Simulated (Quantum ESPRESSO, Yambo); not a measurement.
# Quasiparticle gap of MoSeS (2H monolayer (Janus)) in Yambo, part 2 of 3

Aim: the G0W0 gap of MoSeS (2H monolayer (Janus)) on PBE, step by step.

Quantum ESPRESSO 7.5 and Yambo 5.3.0; PBE and many-body steps on it, plane waves. Known limits of the many-body steps: not at the basis limit; no spin-orbit coupling.

So far. Step 2 (Ground state): The gap is indirect, with the least direct gap 0.006 eV higher. Step 3 (Bands along the symmetry lines): The gap is 1.560 eV, as in the run before at this level.

## (4) Empty states on the mesh, 6×6×1 mesh, 90 bands

Level of this step: DFT, PBE, plane waves, norm-conserving pseudopotentials (Quantum ESPRESSO).

The sums over transitions need many empty states on a uniform mesh; this step solves for them.

pw.in reads:

```
&control
  calculation = 'nscf'
  prefix = 'x'
  outdir = 'o'
  pseudo_dir = 'pseudo'
/
&system
  ibrav = 0
  nat = 3
  ntyp = 3
  ecutwfc = 104.0
  nbnd = 90
  force_symmorphic = .true.
/
&electrons
  conv_thr = 1e-9
  electron_maxstep = 80
  diago_full_acc = .true.
  diago_thr_init = 5e-6
/
ATOMIC_SPECIES
  Mo 95.95 Mo.upf
  S 32.06 S.upf
  Se 78.971 Se.upf
CELL_PARAMETERS angstrom
  3.2520934901 -0.0000000000 0.0000000000
  -1.6260467450 2.8163955779 0.0000000000
  0.0000000000 0.0000000000 16.0000000000
ATOMIC_POSITIONS crystal
  Mo 0.3333333333 0.6666666667 0.5036921171
  S 0.6666666667 0.3333333333 0.5991880255
  Se 0.6666666667 0.3333333333 0.3971198574
K_POINTS automatic
  6 6 1 0 0 0
```

Command:

```
OMP_NUM_THREADS=1 mpirun -n 8 pw.x -nk 4 -in pw.in > pw.out
```

The log of the run:

```text
[banner, memory and clock lines left out]
Program PWSCF v.7.5 starts

     Atomic positions and unit cell read from directory:
     o/x.save/

     Message from routine setup:
     using ibrav=0 with symmetry is DISCOURAGED, use correct ibrav instead

     bravais-lattice index     =            0
     lattice parameter (alat)  =       6.1456  a.u.
     unit-cell volume          =     988.9476 (a.u.)^3
     number of atoms/cell      =            3
     number of atomic types    =            3
     number of electrons       =        44.00
     number of Kohn-Sham states=           90
     kinetic-energy cutoff     =     104.0000  Ry
     charge density cutoff     =     416.0000  Ry
     Exchange-correlation= PBE
                           (   1   4   3   4   0   0   0)

     celldm(1)=   6.145566  celldm(2)=   0.000000  celldm(3)=   0.000000
     celldm(4)=   0.000000  celldm(5)=   0.000000  celldm(6)=   0.000000

     crystal axes: (cart. coord. in units of alat)
               a(1) = (   1.000000  -0.000000   0.000000 )
               a(2) = (  -0.500000   0.866025   0.000000 )
               a(3) = (   0.000000   0.000000   4.919908 )

     reciprocal axes: (cart. coord. in units 2 pi/alat)
               b(1) = (  1.000000  0.577350 -0.000000 )
               b(2) = (  0.000000  1.154701 -0.000000 )
               b(3) = ( -0.000000 -0.000000  0.203256 )
     Pseudo is Norm-conserving + core correction, Zval = 14.0
     Generated using ONCVPSP code by D. R. Hamann
     Using radial grid of 1640 points,  6 beta functions with:
     Pseudo is Norm-conserving + core correction, Zval =  6.0
     Generated using ONCVPSP code by D. R. Hamann
     Using radial grid of 1146 points,  6 beta functions with:
     Pseudo is Norm-conserving + core correction, Zval = 24.0
     Generated using ONCVPSP code by D. R. Hamann
     Using radial grid of 1214 points,  6 beta functions with:
     Mo               14.00    95.95000     Mo( 1.00)
     S                 6.00    32.06000     S ( 1.00)
     Se               24.00    78.97100     Se( 1.00)

      6 Sym. Ops. (no inversion) found

   Cartesian axes

     site n.     atom                  positions (alat units)
         1        Mo     tau(   1) = (  -0.0000000   0.5773503   2.4781188  )
         2        S      tau(   2) = (   0.5000000   0.2886751   2.9479498  )
         3        Se     tau(   3) = (   0.5000000   0.2886751   1.9537931  )

     number of k points=     7
                       cart. coord. in units 2pi/alat
        k(    1) = (   0.0000000   0.0000000   0.0000000), wk =   0.0555556
        k(    2) = (   0.0000000   0.1924501   0.0000000), wk =   0.3333333
        k(    3) = (   0.0000000   0.3849002   0.0000000), wk =   0.3333333
        k(    4) = (   0.0000000  -0.5773503   0.0000000), wk =   0.1666667
        k(    5) = (   0.1666667   0.2886751   0.0000000), wk =   0.3333333
        k(    6) = (   0.1666667   0.4811252   0.0000000), wk =   0.6666667
        k(    7) = (   0.3333333   0.5773503   0.0000000), wk =   0.1111111

     Dense  grid:   141473 G-vectors     FFT dimensions: (  40,  40, 200)

     The potential is recalculated from file :
     o/x.save/charge-density

     Starting wfcs are   27 randomized atomic wfcs +   63 random wfcs

     Band Structure Calculation

     End of band structure calculation

          k = 0.0000 0.0000 0.0000 ( 17583 PWs)   bands (ev):

  -206.5832-146.0844-146.0844-146.0278 -59.6953 -46.2792 -46.2792 -46.2296
   -46.2296 -46.2122 -33.8360 -33.6494 -33.6494 -13.0256 -11.7428  -4.2915
    -1.3014  -1.3014  -0.7309  -0.0411  -0.0411   1.1497   3.9510   3.9510
     4.2748   4.2748   5.7383   6.5017   6.9868   7.8419   9.5346   9.9790
[...]
32.3722  32.6650

          k = 0.0000 0.1925 0.0000 ( 17639 PWs)   bands (ev):

  -206.5832-146.0844-146.0844-146.0278 -59.6883 -46.2792 -46.2779 -46.2300
[...]
33.3032  33.3640

          k = 0.0000 0.3849 0.0000 ( 17715 PWs)   bands (ev):

  -206.5832-146.0844-146.0844-146.0278 -59.6745 -46.2791 -46.2754 -46.2308
[...]
29.1361  29.3498  29.5534  30.2050  30.3670  30.7493  31.1311  31.7632
    31.9213  32.2677  33.1022  33.1455  33.7849  33.8730  33.8992  34.1932
    34.3499  34.9536

          k = 0.0000-0.5774 0.0000 ( 17688 PWs)   bands (ev):

     [... further k-points ...]

     highest occupied, lowest unoccupied level (ev):     1.1497    2.7094

     XML data file, pseudopotentials, collected wavefunctions
```

Wall time 8.4 s (8 MPI ranks of Intel Xeon 6975P-C (Granite Rapids), shared host); peak memory 1.1 GiB; 66 s of CPU time.

This step gave:

- gap: 1.560 eV
- k of the valence top: 0, 0, 0
- k of the conduction bottom: 0.3333, 0.3333, 0
- least direct gap: 1.566 eV
- k points computed: 7
- lowest point of the top converged band, above the valence top: 31.52 eV

On this mesh the gap is 1.560 eV.

## (5) Conversion and set-up

This step: Yambo 5.3.0; conversion and set-up on PBE, plane waves, norm-conserving pseudopotentials.

The states are converted to the many-body program's format and the q mesh is built.

Command:

```
(cd o/x.save; p2y > p2y.log; mv SAVE ../..); yambo > setup.log
```

The log of the run:

```text
 Yambo, version 5.3.0

 [02] CORE Variables Setup
 =========================

  [02.01] Unit cells
  ==================

  Cell kind             :  HCP
  Atoms in the cell     :  Mo  S  Se
  number of Mo atoms    :  1
  number of S  atoms    :  1
  number of Se atoms    :  1

  List of atomic masses
  Mass of Mo    :  95.95000
  Mass of S     :  32.06000
  Mass of Se    :  78.97100

  List of atomic coordinates    : [cc]
  Mo1       : -0.24429E-09   3.5481       15.229      order 1
  S1       :   3.07278   1.77407  18.11682  order 2
  Se1       :   3.07278   1.77407  12.00716  order 3

  Alat factors          :   6.14557   5.32222  30.23562 [a.u.]
  Direct lattice volume :  988.9476 [a.u.]
  Direct lattice vectors:  A[ 1 ]  A[ 2 ]  A[ 3 ]
   A[ 1 ]:  1.000000 -0.000000  0.000000  [iru]
   6.145566 -0.000000  0.000000  [cc]
   A[ 2 ]: -0.500000  1.000000  0.000000  [iru]
  -3.072783  5.322216  0.000000  [cc]
   A[ 3 ]:  0.000000  0.000000  1.000000  [iru]
    0.00000   0.00000  30.23562  [cc]

  Recip. lattice volume :  0.250822 [a.u.]
  Recip. lattice vectors:  B[ 1 ]  B[ 2 ]  B[ 3 ]
   B[ 1 ]:  1.000000  0.500000  0.000000  [iku]
   1.022393  0.590279 -0.000000  [cc]
   B[ 2 ]:  0.000000  1.000000  0.000000  [iku]
   0.000000  1.180558 -0.000000  [cc]
   B[ 3 ]:  0.000000  0.000000  1.000000  [iku]
  -0.000000 -0.000000  0.207807  [cc]

  [02.02] Symmetries
  ==================

  Inversion symmetry    : yes
  Spatial inversion     : no
  Inversion index       :   7
  K-space Time-reversal : yes
  Magnetic symmetries   : no
  Time-reversal derived K-space symmetries:   7  12
  Group table correct   : yes
  Symmetries units      :  [cc]

   [S  1]:   1.0000       0.0000       0.0000      0.19674E-15   1.0000       0.0000       0.0000       0.0000       1.0000
   [S  2]: -0.500000  0.866025  0.000000 -0.866025 -0.500000  0.000000  0.000000  0.000000  1.000000
   [S  3]: -0.500000 -0.866025  0.000000  0.866025 -0.500000  0.000000  0.000000  0.000000  1.000000
   [S  4]:  -1.0000       0.0000       0.0000      0.35506E-10   1.0000       0.0000       0.0000       0.0000       1.0000
   [S  5]:  0.500000  0.866025  0.000000  0.866025 -0.500000  0.000000  0.000000  0.000000  1.000000
   [S  6]:  0.500000 -0.866025  0.000000 -0.866025 -0.500000  0.000000  0.000000  0.000000  1.000000
   [S* 7]:  -1.0000      -0.0000      -0.0000     -0.19674E-15  -1.0000      -0.0000      -0.0000      -0.0000      -1.0000
   [S* 8]:  0.500000 -0.866025 -0.000000  0.866025  0.500000 -0.000000 -0.000000 -0.000000 -1.000000
   [S* 9]:  0.500000  0.866025 -0.000000 -0.866025  0.500000 -0.000000 -0.000000 -0.000000 -1.000000
   [S*10]:   1.0000      -0.0000      -0.0000     -0.35506E-10  -1.0000      -0.0000      -0.0000      -0.0000      -1.0000
   [S*11]: -0.500000 -0.866025 -0.000000 -0.866025  0.500000 -0.000000 -0.000000 -0.000000 -1.000000
[...]
K/Q-points units:
  rlu = crystal or reduced units; cc = cartesian coordinates; iku = interal k-units

  K [1]          [rlu]:  0.000000  0.000000  0.000000
         WF components:  17583
  K [2]          [rlu]:  0.000000  0.166667  0.000000
         WF components:  17639
  K [3]          [rlu]:  0.000000  0.333333  0.000000
         WF components:  17715
  K [4]          [rlu]:  0.000000 -0.500000  0.000000
         WF components:  17688
  K [5]          [rlu]:  0.166667  0.166667  0.000000
         WF components:  17726
  K [6]          [rlu]:  0.166667  0.333333  0.000000
         WF components:  17745
  K [7]          [rlu]:  0.333333  0.333333  0.000000
         WF components:  17754

  [02.05] Energies & Occupations
  ==============================

  [X] === General ===
  [X] Electronic Temperature                        :  0.000000  0.000000 [eV K]
  [X] Bosonic    Temperature                        :  0.000000  0.000000 [eV K]
  [X] Finite Temperature mode                       : no
  [X] El. density                                   :  0.30025E+24 [cm-3]
  [X] Fermi Level                                   :  1.149715 [eV]

  [X] === Gaps and Widths ===
  [X] Conduction Band Min                           :  1.559724 [eV]
  [X] Valence Band Max                              :  0.000000 [eV]
  [X] Filled Bands                                  :  22
  [X] Empty Bands                                   :   23   90
  [X] Direct Gap                                    :  1.565663 [eV]
  [X] Direct Gap localized at k                     :   7
  [X] Indirect Gap                                  :  1.559724 [eV]
  [X] Indirect Gap between kpts                     :   1   7
  [X] Last valence band width                       :  0.883112 [eV]
  [X] 1st conduction band width                     :  1.241595 [eV]

  E @ K [1]:  [eV]
  -207.7329 -147.2341 -147.2341 -147.1775  -60.8450  -47.4289  -47.4289  -47.3793
[...]
occ @ K [1]
[...]
E @ K [2]:  [eV]
[...]
occ @ K [2]
[...]
E @ K [3]:  [eV]
[...]
occ @ K [3]
[...]
E @ K [4]:  [eV]
[...]
occ @ K [4]
[...]
E @ K [5]:  [eV]
[...]
occ @ K [5]
[...]
E @ K [6]:  [eV]
[...]
occ @ K [6]
[...]
E @ K [7]:  [eV]
[...]
occ @ K [7]
[...]
0.000000  0.000000  0.000000  0.000000  0.000000  0.000000  0.000000  0.000000
   0.000000  0.000000  0.000000  0.000000  0.000000  0.000000  0.000000  0.000000

 [03] Transferred momenta grid and indexing
 ==========================================

 IBZ Q-points                                      :   7
 BZ  Q-points                                      :   36

 K/Q-points units:
 rlu = crystal or reduced units; cc = cartesian coordinates; iku = interal k-units

 Q [1]          [rlu]:  0.000000  0.000000  0.000000
 Q [2]          [rlu]:  0.37862E-16  0.16667       0.0000
 Q [3]          [rlu]:  0.75723E-16  0.33333       0.0000
 Q [4]          [rlu]: -0.11359E-15 -0.50000       0.0000
 Q [5]          [rlu]:  0.166667  0.166667  0.000000
 Q [6]          [rlu]:  0.166667  0.333333  0.000000
 Q [7]          [rlu]:  0.333333  0.333333  0.000000

  [03.01] X indexes
  =================

   [03.01.01] Sigma indexes
   ========================

 [06] Game Over & Game summary
```

Hardware: 1 MPI rank.

(Part 2 of 3 ends here.)

[Paths, hosts, dates, memory and timing lines, banners, echoed tables and standing remarks are left out of the program output.]

[Logs are printed without paths, hosts, clocks, repeated set-up lines and the standing remarks that a program may print on its own settings, such as how far it seeks lower states.]

[Runs of the session that timed out or met a known fault of the program may be left out.]

[Hosts, paths, dates, database ids (printed as entryN), source tags and the programs' standing remarks are cut or masked in the printed files.]
